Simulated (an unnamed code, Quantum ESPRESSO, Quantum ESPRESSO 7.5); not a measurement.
# hBN, 3×3 cell, one N vacancy: simulated STM images

Aim: filled- and empty-state images of hBN, 3×3 cell, one N vacancy in the Tersoff-Hamann picture.

Main program and level: Quantum ESPRESSO 7.5; plane-wave DFT, PBE, GBRV ultrasoft pseudopotentials (geometry and cross-check by the unnamed code with PAW datasets; geometry under PBE).

### Step 1. Set-up

The cell holds 17 atoms: 8 N and 9 B. Cell: a = 7.536 Å, b = 7.536 Å, c = 15.000 Å, α = 90.0°, β = 90.0°, γ = 120.0°. It derives from BN. Vacuum lies along c.

Coordinates:

```cif
data_structure
_symmetry_space_group_name_H-M 'P 1'
_symmetry_Int_Tables_number 1
_cell_length_a 7.5360
_cell_length_b 7.5360
_cell_length_c 15.0000
_cell_angle_alpha 90.000
_cell_angle_beta 90.000
_cell_angle_gamma 120.000
_cell_volume 737.74
loop_
_atom_site_label
_atom_site_type_symbol
_atom_site_fract_x
_atom_site_fract_y
_atom_site_fract_z
_atom_site_occupancy
N1 N 0.22222 0.44444 0.50000 1
N2 N 0.22222 0.77778 0.50000 1
N3 N 0.55556 0.11111 0.50000 1
N4 N 0.55556 0.44444 0.50000 1
N5 N 0.55556 0.77778 0.50000 1
N6 N 0.88889 0.11111 0.50000 1
N7 N 0.88889 0.44444 0.50000 1
N8 N 0.88889 0.77778 0.50000 1
B9 B 0.11111 0.22222 0.50000 1
B10 B 0.11111 0.55556 0.50000 1
B11 B 0.11111 0.88889 0.50000 1
B12 B 0.44444 0.22222 0.50000 1
B13 B 0.44444 0.55556 0.50000 1
B14 B 0.44444 0.88889 0.50000 1
B15 B 0.77778 0.22222 0.50000 1
B16 B 0.77778 0.55556 0.50000 1
B17 B 0.77778 0.88889 0.50000 1
```

### Step 2. Relaxation with the unnamed code

The geometry comes first, from a plane-wave PAW code, so that the later runs on this slab share one structure.

input.yaml reads:

```yaml
crystal:
  lattice:
    - [7.536, 0.0, 0.0]
    - [-3.768, 6.5263674429, 0.0]
    - [0.0, 0.0, 15.0]
  atoms:
    - { symbol: "N", position: [0.2222222222, 0.4444444444, 0.5], spin: 1.0 }
    - { symbol: "N", position: [0.2222222222, 0.7777777778, 0.5] }
    - { symbol: "N", position: [0.5555555556, 0.1111111111, 0.5] }
    - { symbol: "N", position: [0.5555555556, 0.4444444444, 0.5] }
    - { symbol: "N", position: [0.5555555556, 0.7777777778, 0.5] }
    - { symbol: "N", position: [0.8888888889, 0.1111111111, 0.5] }
    - { symbol: "N", position: [0.8888888889, 0.4444444444, 0.5] }
    - { symbol: "N", position: [0.8888888889, 0.7777777778, 0.5] }
    - { symbol: B, position: [0.1111111111, 0.2222222222, 0.5] }
    - { symbol: B, position: [0.1111111111, 0.5555555556, 0.5] }
    - { symbol: B, position: [0.1111111111, 0.8888888889, 0.5] }
    - { symbol: B, position: [0.4444444444, 0.2222222222, 0.5] }
    - { symbol: B, position: [0.4444444444, 0.5555555556, 0.5] }
    - { symbol: B, position: [0.4444444444, 0.8888888889, 0.5] }
    - { symbol: B, position: [0.7777777778, 0.2222222222, 0.5] }
    - { symbol: B, position: [0.7777777778, 0.5555555556, 0.5] }
    - { symbol: B, position: [0.7777777778, 0.8888888889, 0.5] }
magnetization:
  spin_polarized: true
kpoints:
  mp_grid: { grid: [4, 4, 1] }
hamiltonian:
  xc: pbe
scf:
  occupations: { method: fermi_dirac, width: 0.05 }
  convergence: { dr2_threshold: 1.0e-08 }
relax:
  f_tol: 0.02
output:
  write_potential: true
  write_density: true
  volumetric_format: npy
```

Started as:

```console
> dft run input.yaml --threads 4 --pin off --max-ram 8192MiB --backend cpu --events-out ev --progress --plain --runs-dir out
```

Numbers of over 12 decimals in the logs are rounded to 6 here.

What it wrote:

```text
Engine: dft, aarch64-unknown-linux-gnu
Pseudopotentials: kind: paw
Pseudopotential: N, paw, valence charge 5, recommended cutoff 420 eV (normal), N.paw
Pseudopotential: B, paw, valence charge 3, recommended cutoff 420 eV (normal), B.paw
Functional definition: PBE
  parameter kappa = 0.804
  parameter beta = 0.066725
  exchange = pbe_x(kappa = kappa, mu = beta*pi^2/3)
  correlation = pbe_c(beta = beta)
Crystal: 17 atoms, lattice volume = 737.741 Å³
Basis set: ecut = 420 eV, 14511 PW (Γ), exchange–correlation on 108×108×216 points (8 copies of the dense FFT grid, shifted against one another)
Bands: 51, of which v1, the nominal top of the filled ones, is band 34 counted from 1 (33 counted from 0)
Symmetry: 2 space group operations
Space group: Pm (ITA 6), of the structure as read, at distance tolerance 9.0e-5 Å
Magnetic group: BNS 6.18 (UNI 25), of the structure as read, at distance tolerance 9.0e-5 Å
k-points: 10 of 16 (time reversal used)
Non-local potential: N, projectors of the file, l = 0: 2, l = 1: 2, l = 2: 1
Non-local potential: B, projectors of the file, l = 0: 2, l = 1: 2, l = 2: 1
PAW form: soft (Blöchl's): semilocal exchange-correlation on the pseudo side does not see the compensation charge
PAW one-centre angular grid: N, 110 points (default); XC on 64 Gauss nodes
PAW one-centre angular grid: B, 110 points (default); XC on 64 Gauss nodes
Initial density: superposition of atomic densities (neutral atoms: chi_scale 0, normalization atom)
Starting moments: Σ|m| = 1 μB on 1 of 17 sites
Initial wavefunctions: pseudopotential atomic-orbital guess
Functional: x = pbe(κ = 0.804, μ = 0.219515), c = pbe(β = 0.066725)
SCF iter   1: F=—  HF=-4504.195285 eV  |F-HF|=—  |Δ(HF+E_count)|=         —  Δρ=3.97e-2 (↑3.52e-2 ↓3.97e-2)  dr2=4.29e1  dr2_m=4.23e-1  M=0.110 μB ∫|m|=0.248 μB  β_m=0.30  ethr=3.10e-3  ⟨swp⟩=10.5  Hψ=6363  notcnv=0  defer=34
preconditioner: auto → LDOS  [metal: Δε(μ)=0.012 eV  Ē_g=13.119 eV  σ=0.050 eV  W_gap=0.06  n_scr=68 (ndim 8)  ℏωp=9.8 eV  f_vac=0.695  D(μ)=8.69/eV (n_scr^D=36)]
spin=Collinear: LDOS preconditioning applied to the charge; magnetization (m = ρ↑ − ρ↓) channel mixes plain (no charge-response kernel on spin).
SCF iter   2: F=—  HF=-4493.293491 eV  |F-HF|=—  |Δ(HF+E_count)|=    1.09e1  Δρ=2.01e-2 (↑1.76e-2 ↓2.01e-2)  dr2=1.12e1  dr2_m=2.27e-1  M=0.112 μB ∫|m|=0.217 μB  β_m=0.30  ethr=3.10e-3  ⟨swp⟩=5.2  Hψ=2394  notcnv=0  defer=123
SCF iter   3: F=—  HF=-4490.054445 eV  |F-HF|=—  |Δ(HF+E_count)|=    3.24e0  Δρ=9.93e-3 (↑9.93e-3 ↓9.48e-3)  dr2=1.92e0  dr2_m=1.26e-1  M=0.121 μB ∫|m|=0.201 μB  β_m=0.30  ethr=3.10e-3  ⟨swp⟩=5.8  Hψ=2410  notcnv=0  defer=140
SCF iter   4: F=—  HF=-4489.750622 eV  |F-HF|=—  |Δ(HF+E_count)|=   3.04e-1  Δρ=4.20e-3 (↑3.90e-3 ↓4.20e-3)  dr2=3.35e-1  dr2_m=6.85e-2  M=0.149 μB ∫|m|=0.204 μB  β_m=0.30  ethr=2.86e-3  ⟨swp⟩=4.4  Hψ=1828  notcnv=0  defer=156
SCF iter   5: F=—  HF=-4489.787685 eV  |F-HF|=—  |Δ(HF+E_count)|=   3.71e-2  Δρ=3.29e-3 (↑3.19e-3 ↓3.29e-3)  dr2=2.26e-1  dr2_m=3.89e-2  M=0.185 μB ∫|m|=0.222 μB  β_m=0.30  ethr=5.00e-4  ⟨swp⟩=3.9  Hψ=1290  notcnv=0  defer=158
SCF iter   6: F=—  HF=-4489.813363 eV  |F-HF|=—  |Δ(HF+E_count)|=   2.57e-2  Δρ=2.28e-3 (↑2.10e-3 ↓2.28e-3)  dr2=1.03e-1  dr2_m=2.24e-2  M=0.235 μB ∫|m|=0.262 μB  β_m=0.30  ethr=3.38e-4  ⟨swp⟩=4.9  Hψ=1632  notcnv=0  defer=161
SCF iter   7: F=—  HF=-4489.804154 eV  |F-HF|=—  |Δ(HF+E_count)|=   9.21e-3  Δρ=1.71e-3 (↑1.71e-3 ↓1.63e-3)  dr2=4.69e-2  dr2_m=1.36e-2  M=0.300 μB ∫|m|=0.321 μB  β_m=0.30  ethr=1.54e-4  ⟨swp⟩=4.5  Hψ=1541  notcnv=0  defer=167
Mixer restart at iter 7: flushing history
spin-set hold released at iteration 7 (site moments contracting): the magnetisation degrees of freedom join the quasi-Newton model from the next iteration; the mixer history was flushed
SCF iter   8: F=—  HF=-4489.810074 eV  |F-HF|=—  |Δ(HF+E_count)|=   5.92e-3  Δρ=1.40e-3 (↑1.30e-3 ↓1.40e-3)  dr2=3.43e-2  dr2_m=9.06e-3  M=0.385 μB ∫|m|=0.403 μB  β_m=0.65  ethr=6.99e-5  ⟨swp⟩=2.4  Hψ=1060  notcnv=0  defer=166
SCF iter   9: F=—  HF=-4489.840438 eV  |F-HF|=—  |Δ(HF+E_count)|=   3.04e-2  Δρ=1.04e-3 (↑7.96e-4 ↓1.04e-3)  dr2=1.34e-2  dr2_m=4.74e-3  M=0.775 μB ∫|m|=0.812 μB  β_m=0.82  ethr=5.12e-5  ⟨swp⟩=4.5  Hψ=1619  notcnv=0  defer=165
SCF iter  10: F=—  HF=-4489.868758 eV  |F-HF|=—  |Δ(HF+E_count)|=   2.83e-2  Δρ=5.25e-4 (↑2.57e-4 ↓5.25e-4)  dr2=4.04e-3  dr2_m=4.14e-4  M=0.960 μB ∫|m|=1.075 μB  β_m=0.84  ethr=2.00e-5  ⟨swp⟩=3.0  Hψ=1830  notcnv=0  defer=172
SCF iter  11: F=—  HF=-4489.868646 eV  |F-HF|=—  |Δ(HF+E_count)|=   1.12e-4  Δρ=1.57e-4 (↑1.57e-4 ↓1.39e-4)  dr2=1.16e-4  dr2_m=1.28e-4  M=0.978 μB ∫|m|=1.122 μB  β_m=0.92  ethr=6.04e-6  ⟨swp⟩=2.1  Hψ=1680  notcnv=0  defer=172
SCF iter  12: F=—  HF=-4489.869091 eV  |F-HF|=—  |Δ(HF+E_count)|=   4.44e-4  Δρ=7.61e-5 (↑7.61e-5 ↓7.23e-5)  dr2=1.67e-4  dr2_m=2.00e-6  M=0.972 μB ∫|m|=1.108 μB  β_m=0.75  ethr=1.73e-7  ⟨swp⟩=2.5  Hψ=1825  notcnv=0  defer=172
SCF iter  13: F=—  HF=-4489.869050 eV  |F-HF|=—  |Δ(HF+E_count)|=   4.05e-5  Δρ=2.77e-5 (↑2.71e-5 ↓2.77e-5)  dr2=1.27e-5  dr2_m=2.30e-6  M=0.971 μB ∫|m|=1.106 μB  β_m=0.69  ethr=1.73e-7  ⟨swp⟩=2.0  Hψ=1597  notcnv=0  defer=172
SCF iter  14: F=—  HF=-4489.868906 eV  |F-HF|=—  |Δ(HF+E_count)|=   1.44e-4  Δρ=6.62e-6 (↑6.62e-6 ↓6.50e-6)  dr2=5.36e-7  dr2_m=2.05e-7  M=0.972 μB ∫|m|=1.108 μB  β_m=0.84  ethr=1.90e-8  ⟨swp⟩=2.0  Hψ=1391  notcnv=0  defer=172
SCF iter  15: F=—  HF=-4489.868913 eV  |F-HF|=—  |Δ(HF+E_count)|=   7.66e-6  Δρ=2.99e-6 (↑2.62e-6 ↓2.99e-6)  dr2=2.09e-7  dr2_m=2.28e-8  M=0.972 μB ∫|m|=1.108 μB  β_m=0.73  ethr=8.00e-10  ⟨swp⟩=2.5  Hψ=1599  notcnv=0  defer=172
SCF iter  16: F=—  HF=-4489.868913 eV  |F-HF|=—  |Δ(HF+E_count)|=   1.22e-7  Δρ=1.07e-6 (↑1.07e-6 ↓9.37e-7)  dr2=1.59e-8  dr2_m=3.16e-9  M=0.972 μB ∫|m|=1.108 μB  β_m=0.70  ethr=3.12e-10  ⟨swp⟩=2.0  Hψ=1466  notcnv=0  defer=172
SCF iter  17: F=—  HF=-4489.868913 eV  |F-HF|=—  |Δ(HF+E_count)|=   3.07e-8  Δρ=3.29e-7 (↑3.29e-7 ↓3.03e-7)  dr2=1.41e-9  dr2_m=3.79e-10  M=0.972 μB ∫|m|=1.108 μB  β_m=0.69  ethr=1.49e-11  ⟨swp⟩=8.8  Hψ=5735  notcnv=0
SCF iter  18: F=-4489.868913 eV  HF=-4489.868913 eV  |F-HF|=2.71e-10  |Δ(HF+E_count)|=   2.53e-9  Δρ=9.83e-8 (↑9.83e-8 ↓8.87e-8)  dr2=1.26e-10  dr2_m=3.49e-11  M=0.972 μB ∫|m|=1.108 μB  ethr=2.10e-12  ⟨swp⟩=7.3  Hψ=4919  notcnv=0
SCF 1 converged in 18 iterations: F = -4489.868913 eV  dr2 = 1.26e-10
  greatest PAW one-centre occupation: 0.796 electrons in one spin orbital (limit 2), on the N atom at site 4 (counted from 0), in its partial waves of l = 0
[...]
SCF 3 converged in 10 iterations: F = -4490.055788 eV  dr2 = 2.07e-10
  greatest PAW one-centre occupation: 0.797 electrons in one spin orbital (limit 2), on the N atom at site 4 (counted from 0), in its partial waves of l = 0
relax step   3: F+E_penalty+E_count = -4490.05578804 eV  Δ(F+E_penalty+E_count) = -4.046e-2 eV  max|allowed force component| = 6.764e-2 eV/Å  Δτ_max = 0.0362 Å  (10 SCF iters, accepted)
[...]
relax step   4: F+E_penalty+E_count = -4490.05602464 eV  Δ(F+E_penalty+E_count) = -2.366e-4 eV  max|allowed force component| = 3.260e-2 eV/Å  Δτ_max = 0.0024 Å  (8 SCF iters, accepted)
SCF iter   1: F=—  HF=-4490.056053 eV  |F-HF|=—  |Δ(HF+E_count)|=         —  Δρ=2.08e-5 (↑2.06e-5 ↓2.08e-5)  dr2=9.65e-6  dr2_m=3.61e-8  M=0.975 μB ∫|m|=1.091 μB  β_m=0.30  ethr=1.06e-7  ⟨swp⟩=3.8  Hψ=2287  notcnv=0  defer=190
preconditioner: auto → Resta (q_TF=auto, 1.829 Å⁻¹)  ε∞=1.7  [insulator: Δε(μ)=0.241 eV  Ē_g=13.281 eV  σ=0.050 eV  W_gap=0.78  n_scr=68 (ndim 8)  ℏωp=11.2 eV  f_vac=0.729  D(μ)=0.45/eV (n_scr^D=0)  ε∞_Penn≈1.7  vacuum switching on, ρ_ref=1.3e-2 e/Å³]
spin=Collinear: Resta preconditioning applied to the charge; magnetization (m = ρ↑ − ρ↓) channel mixes plain (no charge-response kernel on spin).
SCF iter   2: F=—  HF=-4490.056055 eV  |F-HF|=—  |Δ(HF+E_count)|=   1.93e-6  Δρ=1.19e-5 (↑1.18e-5 ↓1.19e-5)  dr2=2.29e-6  dr2_m=2.78e-8  M=0.975 μB ∫|m|=1.091 μB  β_m=0.43  ethr=1.44e-8  ⟨swp⟩=2.5  Hψ=1706  notcnv=0  defer=190
SCF iter   3: F=—  HF=-4490.056055 eV  |F-HF|=—  |Δ(HF+E_count)|=   2.65e-7  Δρ=4.55e-6 (↑4.55e-6 ↓4.33e-6)  dr2=2.39e-7  dr2_m=1.07e-8  M=0.975 μB ∫|m|=1.091 μB  β_m=0.57  ethr=3.42e-9  ⟨swp⟩=2.5  Hψ=1420  notcnv=0  defer=190
SCF iter   4: F=—  HF=-4490.056055 eV  |F-HF|=—  |Δ(HF+E_count)|=   5.39e-8  Δρ=1.01e-6 (↑1.01e-6 ↓9.06e-7)  dr2=2.24e-8  dr2_m=1.29e-9  M=0.975 μB ∫|m|=1.091 μB  β_m=0.52  ethr=3.56e-10  ⟨swp⟩=2.1  Hψ=1472  notcnv=0  defer=190
iter 5 did not close the SCF: its close was put off for a magnetic moment that had not settled (scf_convergence_deferred on its scf_iter line)
SCF iter   5: F=-4490.056055 eV  HF=-4490.056055 eV  |F-HF|=1.34e-9  |Δ(HF+E_count)|=  2.59e-10  Δρ=3.99e-7 (↑3.99e-7 ↓3.58e-7)  dr2=8.78e-10  dr2_m=5.33e-10  M=0.975 μB ∫|m|=1.091 μB  β_m=0.74  ethr=1.49e-11  ⟨swp⟩=8.0  Hψ=5530  notcnv=0
SCF iter   6: F=-4490.056055 eV  HF=-4490.056055 eV  |F-HF|=1.15e-10  |Δ(HF+E_count)|=   1.80e-9  Δρ=1.00e-7 (↑9.98e-8 ↓1.00e-7)  dr2=2.05e-10  dr2_m=4.48e-11  M=0.975 μB ∫|m|=1.091 μB  ethr=1.31e-12  ⟨swp⟩=5.0  Hψ=5011  notcnv=0
SCF 5 converged in 6 iterations: F = -4490.056055 eV  dr2 = 2.05e-10
relax step   5: F+E_penalty+E_count = -4490.05605521 eV  Δ(F+E_penalty+E_count) = -3.057e-5 eV  max|allowed force component| = 3.349e-4 eV/Å  Δτ_max = 0.0005 Å  (6 SCF iters, accepted)
NSCF: frozen V_eff on 10 k-points
the band table was solved once a step of the walk had ended and its energy, with any forces and stress, was formed, with the checks that follow a solve (7418 applications of the Hamiltonian). They found nothing against the state; the energy, forces and stress were not computed again (output.eigenvalues in the input reference)
WARN: The output density's exchange-correlation potential varies sharply where the density is thin. Do not read a vacuum level from v_tot or v_xc, or from such a field of the output density. On a cell that repeats whose density bears no net charge and no dipole along the vacuum's axis use v_es (v_loc + v_h of the components); under efield.dipole_correction with no amplitude use v_es + v_field, which holds any externa [...]
SCF converged after 6 iterations
Magnetization: 0.9752 μB (33.9876 up, 33.0124 down)
Absolute magnetization: 1.0930 μB (∫|ρ↑−ρ↓|, with the PAW one-centre terms)
Spin contamination: 0.0044 ħ² per cell (⟨S²⟩ above its minimum at these occupations)
Per-site moments (μB) at R_I (Å): [(-0.00420588, 0.596243), (-0.00420594, 0.596243), (-0.00420591, 0.596243), (-0.00420591, 0.596243), (-0.000159023, 0.596277), (-0.00420588, 0.596243), (0.00398624, 0.599426), (-0.00420594, 0.596243), (0.045509, 0.604093), (0.00529107, 0.599427), (0.045509, 0.604093), (0.045509, 0.604093), (0.017179, 0.596243), (0.017179, 0.596243), (0.00529109, 0.599427), (0.00529106, 0.599426), (0.017179, 0.596243)]
Free energy (F): -4490.056055 eV
Harris-Foulkes:  -4490.056055 eV  (|F-HF|=1.15e-10)
Internal energy: -4490.051137 eV  (E = F + TS)
E sigma→0 (E₀):  -4490.053596 eV
Entropy (-TS):   -0.004918 eV (-0.289 meV/atom)
Fermi energy:    -0.624988 eV
--- Per-component energies (eV) ---
  E_band       = -718.418112
  E_kinetic    = 1489.212394
  E_local      = -18443.893030  (includes V_loc(G=0)·N_el)
  E_nonlocal   = 470.343943
  E_hartree    = 8444.682033
  E_xc         = -760.016254
  E_vxc        = -940.402676  (∫ρ·V_xc dr)
  E_paw        = -1730.920550  (= ΣΔE_a)
  E_vpaw       = -183.043630  (= ΣTr[D̂ρ^β])
  E_aug_tail   = 0.000798  (compensation charges beyond the density's cutoff)
  E_ewald      = 6040.539529
  E_smearing   = -0.004918  (= −TS)
  E_closure    = -0.000000  (closes the sum)
  Σ components = -4490.056055   (vs F -4490.056055, Δ=0.00e0)
--- Forces (eV/Å), atoms counted from 1 ---
  atom   1  N      0.00015830     0.00027786    -0.00000000
  atom   2  N      0.00033078    -0.00001246    -0.00000000
  atom   3  N      0.00017616    -0.00027985    -0.00000000
  atom   4  N     -0.00016629     0.00028978     0.00000000
  atom   5  N      0.00000001    -0.00000075    -0.00000000
  atom   6  N     -0.00016083    -0.00027497     0.00000000
  atom   7  N      0.00000653    -0.00000401    -0.00000000
  atom   8  N     -0.00033471    -0.00000199     0.00000000
  atom   9  B      0.00007475    -0.00004156    -0.00000000
  atom  10  B     -0.00000848    -0.00000397     0.00000000
  atom  11  B     -0.00000501     0.00008757     0.00000000
  atom  12  B     -0.00007697    -0.00004123     0.00000000
  atom  13  B     -0.00000014    -0.00009822     0.00000000
  atom  14  B     -0.00008126     0.00004748     0.00000000
  atom  15  B     -0.00000113     0.00000972     0.00000000
  atom  16  B      0.00000635    -0.00000367    -0.00000000
  atom  17  B      0.00008546     0.00004817    -0.00000000
  max |Σ_I F_I| component: 3.51e-6 eV/Å
--- Band table (eV; the first three rows and the last of 20) ---
  k-point 0 ↑: bands = [... 30 lower, -5.8102, -5.0384, -3.8152, -0.6989, 0.7249, 0.7249, 0.9583, 0.9583, ... 13 higher]
  k-point 1 ↑: bands = [... 30 lower, -5.4325, -4.8387, -4.1306, -0.9455, 0.4913, 0.8042, 0.9469, 1.0509, ... 13 higher]
  k-point 2 ↑: bands = [... 30 lower, -4.8913, -4.8374, -4.7319, -1.0786, 0.0676, 0.6635, 0.9123, 1.4263, ... 13 higher]
  k-point 9 ↓: bands = [... 30 lower, -4.8340, -4.7778, -4.6929, -0.4582, 0.3809, 0.9768, 1.1222, 1.6439, ... 13 higher]
--- Relaxed structure (5 steps of the walk, 5 accepted, 0 SCFs on fresh bases) ---
  F+E_penalty+E_count = -4490.05605521 eV   max|allowed force component| = 3.349e-4 eV/Å
  atoms:
    - { symbol: N, position: [0.223406, 0.440715, 0.5] }
    - { symbol: N, position: [0.223406, 0.782691, 0.5] }
    - { symbol: N, position: [0.550642, 0.109928, 0.5] }
    - { symbol: N, position: [0.550642, 0.440715, 0.5] }
    - { symbol: N, position: [0.555556, 0.777778, 0.5] }
    - { symbol: N, position: [0.892619, 0.109928, 0.5] }
    - { symbol: N, position: [0.888889, 0.444444, 0.5] }
    - { symbol: N, position: [0.892619, 0.782691, 0.5] }
    - { symbol: B, position: [0.116916, 0.216417, 0.5] }
    - { symbol: B, position: [0.111548, 0.555774, 0.5] }
    - { symbol: B, position: [0.116916, 0.900499, 0.5] }
    - { symbol: B, position: [0.432834, 0.216417, 0.5] }
    - { symbol: B, position: [0.444811, 0.556288, 0.5] }
    - { symbol: B, position: [0.444811, 0.888522, 0.5] }
    - { symbol: B, position: [0.777559, 0.221785, 0.5] }
    - { symbol: B, position: [0.777559, 0.555774, 0.5] }
    - { symbol: B, position: [0.777045, 0.888522, 0.5] }
```

The job ended after 75 s (4 threads of Arm Neoverse V2, shared host; peak memory 1.5 GiB; 4.8 min of CPU time).

Step by step:

| step | energy less that of the first step (eV) | largest force component (eV/Å) |
| --- | --- | --- |
| 1 | 0.0000 | 1.0371 |
| 2 | -0.1464 | 0.4409 |
| 3 | -0.1869 | 0.0676 |
| 4 | -0.1871 | 0.0326 |
| 5 | -0.1871 | 0.0003 |

Forces are held to the 2 operations that the run works with; a distortion that breaks them can't arise in this run.

The atoms that moved most (Å):

| atom | dx | dy | dz | length |
| --- | --- | --- | --- | --- |
| B11 | 0.000 | 0.076 | 0.000 | 0.076 |
| B9 | 0.066 | -0.038 | 0.000 | 0.076 |
| B12 | -0.066 | -0.038 | 0.000 | 0.076 |
| N2 | -0.010 | 0.032 | 0.000 | 0.033 |
| N8 | 0.010 | 0.032 | 0.000 | 0.033 |
| N3 | -0.033 | -0.008 | 0.000 | 0.033 |
| N1 | 0.023 | -0.024 | 0.000 | 0.033 |
| N4 | -0.023 | -0.024 | 0.000 | 0.033 |

The relaxation lowers the energy by 11 meV an atom.

Read from the output:

- free energy: -4490.0561 eV
- energy at zero smearing: -4490.0536 eV
- smearing term TS: 0.004918 eV
- Fermi energy: -0.6250 eV
- gap by band count: 0.2407 eV
- magnetization: 0.9752 μB
- absolute magnetization: 1.093 μB
- symmetry operations: 2

(Part 1 of 5 ends here.)

[Logs are printed without paths, hosts, clocks, repeated set-up lines and the standing remarks that a program may print on its own settings, such as how far it seeks lower states.]

[Hosts, paths, dates, database ids (printed as entryN), source tags and the programs' standing remarks are cut or masked in the printed files.]

[Maps of the electrostatic potential energy from the unnamed code leave out the sawtooth potential of an applied field or a dipole correction, so their vacuum need not be flat; planar profiles and work functions include it.]
